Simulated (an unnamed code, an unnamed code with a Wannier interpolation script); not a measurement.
# G0W0 band structure of SnSe (Pnma)

Aim: the G0W0 bands of SnSe (Pnma) along the symmetry lines, with the gap off the mesh.

Calculated with the unnamed code; LDA, Wannier functions and G0W0, plane waves, PAW.

The database entry behind the starting cell differs from later determinations by our own check (an axis about 0.9 % long against later determinations), so it need not match the best structure at ambient conditions.

## Step 1: The structure

The structure is orthorhombic, space group Pnma (No. 62). Conventional cell: a = 11.420 Å, b = 4.190 Å, c = 4.460 Å, α = 90.00°, β = 90.00°, γ = 90.00°. Sn has 5 Se at 2.69 to 3.32 Å nearest. Nearest to Se lie 5 Sn at 2.69 to 3.32 Å. Farther neighbours and most contacts between anions are not listed.

The cell and positions come from the Crystallography Open Database and are kept as given unless a step says otherwise. The default PAW set here is soft_2. Its files were made with PBE.

## Step 2: LDA bands

The cheap functional maps the bands first; the places of the edges decide which points the dearer methods must see.

This step: DFT, LDA, plane waves, PAW.

input.yaml

```yaml
crystal:
  lattice:
    - [11.42, 0.0, 0.0]
    - [0.0, 4.19, 0.0]
    - [0.0, 0.0, 4.46]
  atoms:
    - { symbol: Sn, position: [0.123, 0.25, 0.091] }
    - { symbol: Sn, position: [0.377, 0.75, 0.591] }
    - { symbol: Sn, position: [0.623, 0.25, 0.409] }
    - { symbol: Sn, position: [0.877, 0.75, 0.909] }
    - { symbol: Se, position: [0.357, 0.25, 0.016] }
    - { symbol: Se, position: [0.143, 0.75, 0.516] }
    - { symbol: Se, position: [0.857, 0.25, 0.484] }
    - { symbol: Se, position: [0.643, 0.75, 0.984] }
kpoints:
  mp_grid: { grid: [2, 4, 4] }
  band_path:
    path:
      - [[0.0, 0.0, 0.0], [0.5, 0.0, 0.0], [0.5, 0.5, 0.0], [0.0, 0.5, 0.0], [0.0, 0.0, 0.0], [0.0, 0.0, 0.5], [0.5, 0.0, 0.5], [0.5, 0.5, 0.5], [0.0, 0.5, 0.5], [0.0, 0.0, 0.5]]
      - [[0.5, 0.0, 0.0], [0.5, 0.0, 0.5]]
      - [[0.0, 0.5, 0.0], [0.0, 0.5, 0.5]]
      - [[0.5, 0.5, 0.0], [0.5, 0.5, 0.5]]
    npoints: 10
hamiltonian:
  xc: lda
scf:
  occupations: { method: fermi_dirac, width: 0.02 }
  n_extra_bands: 113
output:
  eigenvalues: true
  fatbands: true
  write_density: true
  write_potential: true
  elf: true
  volumetric_format: npy
```

Started as:

```sh
$ dft run input.yaml --threads 3 --pin off --max-ram 92160MiB --backend cuda --events-out ev --progress --plain --runs-dir out --devices 1 --max-vram 13GiB  # rebuilt from the run's record
```

Numbers of over 12 decimals in the logs are rounded to 6 here.

The log of the run:

```text
scf.n_extra_bands = 113 over 60 filled bands (N_el = 120.0): the run solves 173 bands
GPUs: using 1 of 1 available (devices: 1).
Engine: dft, x86_64-unknown-linux-gnu
Pseudopotentials: kind: paw
Pseudopotential: Sn, paw, valence charge 14, recommended cutoff 420 eV (normal), Sn.paw
Pseudopotential: Se, paw, valence charge 16, recommended cutoff 420 eV (normal), Se.paw
Functional definition: SPW92
  exchange = slater_x
  correlation = pw_c
device memory: the entry about to start is reckoned to put 6.5 GiB on a device that reports 66.8 GiB free (of which the cap on the GPU budget leaves the run 13.0 GiB)
GPU FFT provider: cuFFT
GPU libraries: cuBLAS 13.8.2, cuFFT 12.4.0, cuSOLVER 12.3.4
Crystal: 8 atoms, lattice volume = 213.410 Å³
Basis set: ecut = 420 eV, 4163 PW (Γ)
Bands: 173, of which v1, the nominal top of the filled ones, is band 60 counted from 1 (59 counted from 0)
Symmetry: 8 space group operations
Space group: Pnma (ITA 62), of the structure as read, at distance tolerance 6.0e-5 Å
k-points: 18 of 32
Non-local potential: Sn, projectors of the file, l = 0: 2, l = 1: 2, l = 2: 2, l = 3: 2
Non-local potential: Se, projectors of the file, l = 0: 2, l = 1: 2, l = 2: 3, l = 3: 1
PAW form: soft (Blöchl's): semilocal exchange-correlation on the pseudo side does not see the compensation charge
PAW frozen core: Sn, regenerated for the run's functional, and the local potential with it (the file was generated under x = pbe(κ = 0.804, μ = 0.219515), c = pbe(β = 0.066725))
PAW frozen core: Se, regenerated for the run's functional, and the local potential with it (the file was generated under x = pbe(κ = 0.804, μ = 0.219515), c = pbe(β = 0.066725))
PAW one-centre angular grid: Sn, 590 points (default); XC on 64 Gauss nodes
PAW one-centre angular grid: Se, 590 points (default); XC on 64 Gauss nodes
Initial density: superposition of atomic densities (neutral atoms: chi_scale 0, normalization atom), corrected by the library's trained network
Initial wavefunctions: pseudopotential atomic-orbital guess
GPU buffer pool allocated for 72000 grid points (all kernels)
GPU transforms: local potential and band sums: pruned to the plane-wave sphere, on 80×30×30
Functional: x = slater, c = lda
SCF iter   1: F=—  HF=-45054.556514 eV  |F-HF|=—  |Δ(HF+E_count)|=         —  Δρ=5.37e-3  dr2=3.93e-2  ethr=1.77e-3  ⟨swp⟩=6.1  Hψ=15094  notcnv=0  defer=1357
preconditioner: auto → Resta (q_TF=auto, 2.479 Å⁻¹)  ε∞=1.5  [insulator: Δε(μ)=1.043 eV  Ē_g=31.733 eV  σ=0.020 eV  W_gap=1.00  n_scr=56 (ndim 8)  ℏωp=22.7 eV  f_vac=0.001  D(μ)=0.00/eV (n_scr^D=0)  ε∞_Penn≈1.5]
SCF iter   2: F=—  HF=-45054.539846 eV  |F-HF|=—  |Δ(HF+E_count)|=   1.67e-2  Δρ=2.43e-3  dr2=1.08e-2  ethr=3.28e-5  ⟨swp⟩=2.7  Hψ=4185  notcnv=0  defer=1924
SCF iter   3: F=—  HF=-45054.537211 eV  |F-HF|=—  |Δ(HF+E_count)|=   2.63e-3  Δρ=4.98e-4  dr2=8.16e-4  ethr=8.97e-6  ⟨swp⟩=2.1  Hψ=1577  notcnv=0  defer=1924
SCF iter   4: F=—  HF=-45054.537177 eV  |F-HF|=—  |Δ(HF+E_count)|=   3.43e-5  Δρ=1.54e-4  dr2=1.39e-4  ethr=6.80e-7  ⟨swp⟩=3.0  Hψ=2134  notcnv=0  defer=1924
SCF iter   5: F=—  HF=-45054.536524 eV  |F-HF|=—  |Δ(HF+E_count)|=   6.53e-4  Δρ=4.26e-5  dr2=3.11e-6  ethr=1.16e-7  ⟨swp⟩=2.0  Hψ=1910  notcnv=0  defer=1924
SCF iter   6: F=—  HF=-45054.537011 eV  |F-HF|=—  |Δ(HF+E_count)|=   4.87e-4  Δρ=1.09e-5  dr2=2.20e-7  ethr=2.59e-9  ⟨swp⟩=2.0  Hψ=2076  notcnv=0  defer=1924
SCF iter   7: F=-45054.537011 eV  HF=-45054.537011 eV  |F-HF|=2.14e-9  |Δ(HF+E_count)|=   1.48e-8  Δρ=2.41e-6  dr2=7.57e-9  ethr=8.33e-11  ⟨swp⟩=13.8  Hψ=23557  notcnv=0
SCF 1 converged in 7 iterations: F = -45054.537011 eV  dr2 = 7.57e-9
[...]
device memory: the entry about to start is reckoned to put 6.2 GiB on a device that reports 66.6 GiB free (of which the cap on the GPU budget leaves the run 13.0 GiB)
NSCF: frozen V_eff on 124 k-points
SCF converged after 7 iterations
Free energy (F): -45054.537011 eV
Harris-Foulkes:  -45054.537011 eV  (|F-HF|=2.14e-9)
Internal energy: -45054.537011 eV  (E = F + TS)
E sigma→0 (E₀):  -45054.537011 eV
Fermi energy:    8.908890 eV
--- Per-component energies (eV) ---
  E_band       = -1920.995057
  E_kinetic    = 1222.715751
  E_local      = -13336.103543  (includes V_loc(G=0)·N_el)
  E_nonlocal   = -2470.022887
  E_hartree    = 7001.136597
  E_xc         = -1933.045076
  E_vxc        = -790.687377  (∫ρ·V_xc dr)
  E_paw        = -23276.623704  (= ΣΔE_a)
  E_vpaw       = -549.165499  (= ΣTr[D̂ρ^β])
  E_aug_tail   = -0.002383  (compensation charges beyond the density's cutoff)
  E_ewald      = -12273.160808
  E_core_change = 10.569042  (= ΣΔE_core)
  E_smearing   = -0.000000  (= −TS)
  E_closure    = -0.000000  (closes the sum)
  Σ components = -45054.537011   (vs F -45054.537011, Δ=0.00e0)
--- Band table (eV; the first three rows and the last of 18) ---
  k-point 0: bands = [... 56 lower, 7.1859, 7.4843, 7.9244, 8.1352, 9.4266, 11.5923, 11.7052, 11.7430, ... 109 higher]
  k-point 1: bands = [... 56 lower, 7.4575, 7.5936, 8.0601, 8.3603, 9.7435, 10.0552, 10.7475, 10.7510, ... 109 higher]
  k-point 2: bands = [... 56 lower, 7.8778, 7.8778, 8.3369, 8.3369, 9.8845, 9.8845, 10.2340, 10.2340, ... 109 higher]
  k-point 17: bands = [... 56 lower, 7.1694, 7.1694, 7.1694, 7.1694, 11.2693, 11.2693, 11.2693, 11.2693, ... 109 higher]
```

Elapsed: 21 s, on 1 × NVIDIA H100 80GB HBM3 (shared by 6 runs) with 3 threads of AMD EPYC 7R13 (Zen 3), shared host; peak memory 1.2 GiB.

In the SCF lines HF is the Harris–Foulkes energy and dr2 the Hartree energy of the density residual, in eV; the loop may stop once dr2 is under the threshold and the program's other checks hold. Hψ counts applications of the Hamiltonian.

Numbers from this step:

| Quantity | Value |
| --- | --- |
| filled bands | 60 |
| gap | 0.5103 eV |
| valence top at | k = (0.000, 0.000, 0.350) |
| conduction bottom at | k = (0.000, 0.350, 0.000) |
| least direct gap | 0.7020 eV |

The gap is indirect, with the least direct gap 0.19 eV higher.

Electronic bands along the path, in eV, zero at the top of the highest nominally filled band:

```csv
point,band 57,band 58,band 59,band 60,band 61,band 62,band 63,band 64
Γ,-1.50,-1.20,-0.76,-0.55,0.74,2.90,3.02,3.05
halfway,-1.78,-1.58,-0.71,-0.56,1.53,2.71,2.82,3.21
X,-1.79,-1.79,-0.62,-0.62,2.62,2.62,2.79,2.79
halfway,-1.57,-1.57,-0.51,-0.51,1.53,1.53,2.35,2.35
S,-1.03,-1.03,-1.03,-1.03,1.34,1.34,1.34,1.34
halfway,-1.10,-1.10,-0.86,-0.86,1.03,1.03,1.43,1.43
Y,-1.04,-1.04,-0.76,-0.76,0.86,0.86,1.31,1.31
halfway,-1.41,-0.86,-0.77,-0.35,0.96,1.14,2.19,2.41
Γ,-1.50,-1.20,-0.76,-0.55,0.74,2.90,3.02,3.05
halfway,-1.23,-1.10,-0.63,-0.33,1.05,1.37,2.06,2.06
Z,-0.81,-0.81,-0.35,-0.35,1.20,1.20,1.54,1.54
halfway,-0.66,-0.66,-0.32,-0.32,1.12,1.12,1.58,1.58
U,-0.55,-0.55,-0.34,-0.34,1.21,1.21,1.53,1.53
halfway,-1.75,-1.75,-1.14,-1.14,2.42,2.42,2.97,2.97
R,-1.52,-1.52,-1.52,-1.52,2.58,2.58,2.58,2.58
halfway,-1.94,-1.94,-1.43,-1.43,2.63,2.63,2.88,2.88
T,-2.24,-2.24,-1.51,-1.51,2.81,2.81,3.08,3.08
halfway,-1.50,-1.50,-0.94,-0.94,1.54,1.54,2.91,2.91
Z,-0.81,-0.81,-0.35,-0.35,1.20,1.20,1.54,1.54
jump to X,-1.79,-1.79,-0.62,-0.62,2.62,2.62,2.79,2.79
halfway,-1.28,-1.28,-0.64,-0.64,1.89,1.89,2.40,2.40
U,-0.55,-0.55,-0.34,-0.34,1.21,1.21,1.53,1.53
jump to Y,-1.04,-1.04,-0.76,-0.76,0.86,0.86,1.31,1.31
halfway,-1.97,-1.97,-0.96,-0.96,1.37,1.37,2.79,2.79
T,-2.24,-2.24,-1.51,-1.51,2.81,2.81,3.08,3.08
jump to S,-1.03,-1.03,-1.03,-1.03,1.34,1.34,1.34,1.34
```

Valence density in the ac plane at fractional y = 0.250, with atoms of Sn and Se within 0.2 Å of it. It is the smooth field of the valence electrons, not physical close to the nuclei.

Ten steps, logarithmic in the rise over the least value, from '0' (0 e/Å³) to '9' (34 e/Å³), each cell a mean:
```
01234311125863100000000000000000
00111100012332100000000000000000
00000000001111000000000000011000
00000000000000000000100001122100
00000000000000000012221012465310
00000000000000000135642113698410
00000000000000000257763113698410
00011000000000000246752112354210
00233210001110000124531001122100
01356421112332100011210000000000
02578631125763100000000000000000
02467521137984200000000000000000
```
Columns run along a (11.4 Å), rows up along c (4.5 Å). Atoms in or near the plane, at fractional coordinates: Sn at (0.12, 0.09), Sn at (0.62, 0.41), Se at (0.36, 0.02), Se at (0.86, 0.48).

ELF in the ac plane at fractional y = 0.250, with atoms of Sn and Se within 0.2 Å of it. It is the smooth field of the valence electrons, not physical close to the nuclei.

Ten even steps from '0' (0.00) to '9' (0.82), each cell a mean:
```
56433334897469961000000000000001
35554333689899740000000001232100
02443211368887410122211125676520
00111000134543101455432257899862
10000000001111014654443478878985
10001000000000026541123489625997
10112110001110025520013489635996
12333221124543124520013479989994
23433322368887413442233357999962
44310233689999831333332224677521
55200034898579961122221101222112
65300134895149971001110000000002
```
Columns run along a (11.4 Å), rows up along c (4.5 Å). Atoms in or near the plane, at fractional coordinates: Sn at (0.12, 0.09), Sn at (0.62, 0.41), Se at (0.36, 0.02), Se at (0.86, 0.48).

## Step 3: Wannier functions (Se:4p Sn:5s Sn:5p) on 4×8×8

Localised functions give a small Hamiltonian that interpolates between mesh points at no cost.

This step: maximally localised Wannier functions, LDA, plane waves, PAW.

input.yaml, the sections that differ from step 2:

```yaml
kpoints:
  mp_grid: { grid: [2, 4, 4] }
scf:
  occupations: { method: fixed }
  n_extra_bands: 113
output:
  wannier:
    kmesh: [4, 8, 8]
    projections:
      - { species: Se, l: p, shell: 4 }
      - { species: Sn, l: s, shell: 5 }
      - { species: Sn, l: p, shell: 5 }
    minimise: true
    write_hr: true
    seedname: w
    conv_tol: 1.0e-07
    max_iter: 4000
    disentanglement:
      window: [0.37, 15.99]
      frozen_window: [0.37, 11.5]
      conv_tol: 1.0e-08
# crystal, hamiltonian: as in step 2
```

The log of the run:

```text
[...]
GPUs: using 1 of 1 available (devices: 1).
[...]
GPU FFT provider: cuFFT
GPU libraries: cuBLAS 13.8.2, cuFFT 12.4.0, cuSOLVER 12.3.4
Crystal: 8 atoms, lattice volume = 213.410 Å³
Basis set: ecut = 420 eV, 4163 PW (Γ)
Bands: 173, of which v1, the nominal top of the filled ones, is band 60 counted from 1 (59 counted from 0)
Symmetry: 8 space group operations
[...]
k-points: 18 of 32
[...]
GPU buffer pool allocated for 72000 grid points (all kernels)
[...]
SCF iter   1: F=—  HF=-45054.556156 eV  |F-HF|=—  |Δ(HF+E_count)|=         —  Δρ=5.38e-3  dr2=3.95e-2  ethr=1.77e-3  ⟨swp⟩=4.9  Hψ=10338  notcnv=0  defer=1983
[...]
SCF iter   7: F=-45054.537011 eV  HF=-45054.537011 eV  |F-HF|=1.06e-8  |Δ(HF+E_count)|=   9.07e-9  Δρ=2.76e-6  dr2=1.50e-8  ethr=8.33e-11  ⟨swp⟩=15.9  Hψ=28018  notcnv=0
SCF 1 converged in 7 iterations: F = -45054.537011 eV  dr2 = 1.50e-8
[...]
NSCF: frozen V_eff on 18 k-points
the band table was solved once the SCF had ended and its energy, with any forces and stress, was formed, with the checks that follow a solve (10711 applications of the Hamiltonian). They found nothing against the state; the energy, forces and stress were not computed again (output.eigenvalues in the input reference)
[...]
the Wannier pass solved 79 of the 256 points of its mesh, and has the states at the others by symmetry: states obtained by the crystal's operations at points that were solved too leave a residual of 4.41e-13 eV (read by the count's bands and the next), within 1.11e-5 eV
SCF converged after 7 iterations
Free energy (F): -45054.537011 eV
[...]
Internal energy: -45054.537011 eV  (E = F + TS)
E sigma→0 (E₀):  -45054.537011 eV
Fermi energy:    8.360264 eV
[...]
--- Band table (eV; the first three rows and the last of 18) ---
  k-point 0: bands = [... 56 lower, 7.1859, 7.4843, 7.9244, 8.1353, 9.4266, 11.5923, 11.7052, 11.7430, ... 109 higher]
  k-point 1: bands = [... 56 lower, 7.4575, 7.5936, 8.0601, 8.3603, 9.7436, 10.0552, 10.7475, 10.7510, ... 109 higher]
  k-point 2: bands = [... 56 lower, 7.8779, 7.8779, 8.3369, 8.3369, 9.8845, 9.8845, 10.2340, 10.2340, ... 109 higher]
  k-point 17: bands = [... 56 lower, 7.1694, 7.1694, 7.1694, 7.1694, 11.2693, 11.2693, 11.2693, 11.2693, ... 109 higher]
Wannier search: line search 1 of at most 4000: gauge-dependent spread (as the search counts it) 15.4552292 Å², largest recent change 2.4e0 Å² and fall left 1.1e-2 Å² against conv_tol 1.0e-7 Å², 0 stops escaped
```

Wall time 44 s (1 × NVIDIA H100 80GB HBM3 (shared by 6 runs) with 3 threads); peak memory 1.8 GiB; 92 s of CPU time.

w.win, one line in 2:

```text
! dft wannier90 interface
! states of the run's bands (counted from 1): 1-78
num_wann  = 28
conv_tol = 1e-7
dis_win_min = 0.37
dis_froz_min = 0.37
dis_num_iter = 10000
guiding_centres = true

Ang
                      0.0                     4.19                      0.0
end unit_cell_cart
begin atoms_frac
Sn                     0.377                     0.75                    0.591
Sn                     0.877                     0.75                    0.909
Se                     0.143                     0.75                    0.516
Se                     0.643                     0.75                    0.984
```

This step gave:

```
gauge-invariant spread     : 67.15 Å²
diagonal spread            : 0.1637 Å²
off-diagonal spread        : 7.660 Å²
total spread               : 74.97 Å²
least projectability       : 0.3575
localisation steps         : 38
disentanglement steps      : 112
r.m.s. interpolation error : 8.02e-4 eV
r.m.s. error near the gap  : 9.50e-4 eV
```

Near the gap the model misses directly solved bands by 0.9 meV r.m.s. and by 7 meV at most in the window tested. This tests the starting bands, not the corrections carried with them.

Wannier functions, by row:

| function | x (Å) | y (Å) | z (Å) | spread (Å²) | nearest atom | distance (Å) |
| --- | --- | --- | --- | --- | --- | --- |
| 1 | 4.055 | 0.985 | 0.102 | 2.055 | Se5 | 0.073 |
| 2 | 4.22 | 1.047 | 0.008 | 2.38 | Se5 | 0.157 |
| 3 | 4.055 | 1.11 | 0.102 | 2.055 | Se5 | 0.073 |
| 4 | 1.655 | 3.08 | 2.332 | 2.055 | Se6 | 0.073 |
| 5 | 1.49 | 3.142 | 2.238 | 2.38 | Se6 | 0.157 |
| 6 | 1.655 | 3.205 | 2.332 | 2.055 | Se6 | 0.073 |
| 7 | 9.765 | 0.985 | 2.128 | 2.055 | Se7 | 0.073 |
| 8 | 9.93 | 1.047 | 2.222 | 2.38 | Se7 | 0.157 |
| 9 | 9.765 | 1.11 | 2.128 | 2.055 | Se7 | 0.073 |
| 10 | 7.365 | 3.08 | 4.358 | 2.055 | Se8 | 0.073 |
| 11 | 7.2 | 3.142 | 4.452 | 2.38 | Se8 | 0.157 |
| 12 | 7.365 | 3.205 | 4.358 | 2.055 | Se8 | 0.073 |
| 13 | 1.821 | 1.047 | 0.954 | 3.178 | Sn1 | 0.688 |
| 14 | 3.889 | 3.142 | 3.184 | 3.178 | Sn2 | 0.688 |
| 15 | 7.531 | 1.047 | 1.276 | 3.178 | Sn3 | 0.688 |
| 16 | 9.599 | 3.142 | 3.506 | 3.178 | Sn4 | 0.688 |
| 17 | 1.579 | 0.433 | 0.01 | 2.871 | Sn1 | 0.752 |
| 18 | 0.665 | 1.048 | 0.611 | 3.333 | Sn1 | 0.767 |
| 19 | 1.579 | 1.662 | 0.01 | 2.871 | Sn1 | 0.752 |
| 20 | 4.131 | 3.757 | 2.24 | 2.871 | Sn2 | 0.752 |
| 21 | 5.045 | 3.143 | 2.841 | 3.333 | Sn2 | 0.767 |
| 22 | 4.131 | 2.528 | 2.24 | 2.871 | Sn2 | 0.752 |
| 23 | 7.289 | 1.662 | 2.22 | 2.871 | Sn3 | 0.752 |
| 24 | 6.375 | 1.048 | 1.619 | 3.333 | Sn3 | 0.767 |
| 25 | 7.289 | 0.433 | 2.22 | 2.871 | Sn3 | 0.752 |
| 26 | 9.841 | 3.757 | 4.45 | 2.871 | Sn4 | 0.752 |
| 27 | 10.76 | 3.143 | 3.849 | 3.333 | Sn4 | 0.767 |
| 28 | 9.841 | 2.528 | 4.45 | 2.871 | Sn4 | 0.752 |

Frozen up to 2.81 eV; above it the model need not follow the bands. The electronic bands at the labelled points (eV, zero at the valence-band top):

```
    point  band 57  band 58  band 59  band 60  band 61  band 62  band 63  band 64
        Γ    -1.50    -1.20    -0.76    -0.55     0.74     2.91     3.14     3.16
  halfway    -1.78    -1.58    -0.71    -0.56     1.53     2.71     2.82     3.26
        X    -1.79    -1.79    -0.62    -0.62     2.62     2.62     2.79     2.79
  halfway    -1.57    -1.57    -0.51    -0.51     1.53     1.53     2.35     2.35
        S    -1.03    -1.03    -1.03    -1.03     1.34     1.34     1.34     1.34
  halfway    -1.10    -1.10    -0.86    -0.86     1.03     1.03     1.43     1.43
        Y    -1.04    -1.04    -0.76    -0.76     0.86     0.86     1.31     1.31
  halfway    -1.41    -0.86    -0.77    -0.35     0.96     1.14     2.19     2.41
        Γ    -1.50    -1.20    -0.76    -0.55     0.74     2.91     3.14     3.16
  halfway    -1.23    -1.10    -0.63    -0.33     1.05     1.37     2.06     2.06
        Z    -0.81    -0.81    -0.35    -0.35     1.20     1.20     1.54     1.54
  halfway    -0.66    -0.66    -0.32    -0.32     1.12     1.12     1.58     1.58
        U    -0.55    -0.55    -0.34    -0.34     1.21     1.21     1.53     1.53
  halfway    -1.75    -1.75    -1.14    -1.14     2.42     2.42     2.98     2.98
        R    -1.52    -1.52    -1.52    -1.52     2.58     2.58     2.58     2.58
  halfway    -1.94    -1.94    -1.43    -1.43     2.63     2.63     2.89     2.89
        T    -2.24    -2.24    -1.51    -1.51     2.81     2.81     3.08     3.08
  halfway    -1.50    -1.50    -0.94    -0.94     1.54     1.54     2.91     2.91
        Z    -0.81    -0.81    -0.35    -0.35     1.20     1.20     1.54     1.54
jump to X    -1.79    -1.79    -0.62    -0.62     2.62     2.62     2.79     2.79
  halfway    -1.28    -1.28    -0.64    -0.64     1.89     1.89     2.40     2.40
        U    -0.55    -0.55    -0.34    -0.34     1.21     1.21     1.53     1.53
jump to Y    -1.04    -1.04    -0.76    -0.76     0.86     0.86     1.31     1.31
  halfway    -1.97    -1.97    -0.96    -0.96     1.37     1.37     2.79     2.79
        T    -2.24    -2.24    -1.51    -1.51     2.81     2.81     3.08     3.08
jump to S    -1.03    -1.03    -1.03    -1.03     1.34     1.34     1.34     1.34
```

The same for Kohn-Sham, solved directly:

```
point  band 57  band 58  band 59  band 60  band 61  band 62  band 63  band 64
    Γ    -1.50    -1.20    -0.76    -0.55     0.74     2.90     3.02     3.05
    X    -1.79    -1.79    -0.62    -0.62     2.62     2.62     2.79     2.79
    S    -1.03    -1.03    -1.03    -1.03     1.34     1.34     1.34     1.34
    Y    -1.04    -1.04    -0.76    -0.76     0.86     0.86     1.31     1.31
    Γ    -1.50    -1.20    -0.76    -0.55     0.74     2.90     3.02     3.05
    Z    -0.81    -0.81    -0.35    -0.35     1.20     1.20     1.54     1.54
    U    -0.55    -0.55    -0.34    -0.34     1.21     1.21     1.53     1.53
    R    -1.52    -1.52    -1.52    -1.52     2.58     2.58     2.58     2.58
    T    -2.24    -2.24    -1.51    -1.51     2.81     2.81     3.08     3.08
    Z    -0.81    -0.81    -0.35    -0.35     1.20     1.20     1.54     1.54
    X    -1.79    -1.79    -0.62    -0.62     2.62     2.62     2.79     2.79
    U    -0.55    -0.55    -0.34    -0.34     1.21     1.21     1.53     1.53
    Y    -1.04    -1.04    -0.76    -0.76     0.86     0.86     1.31     1.31
    T    -2.24    -2.24    -1.51    -1.51     2.81     2.81     3.08     3.08
```

(Continued in part 2 of 2.)

[Paths, hosts, dates, memory and timing lines, banners, echoed tables and standing remarks are left out of the program output.]

[Logs are printed without paths, hosts, clocks, repeated set-up lines and the standing remarks that a program may print on its own settings, such as how far it seeks lower states.]

[Runs of the session that timed out or met a known fault of the program may be left out.]

[Hosts, paths, dates, database ids (printed as entryN), source tags and the programs' standing remarks are cut or masked in the printed files.]
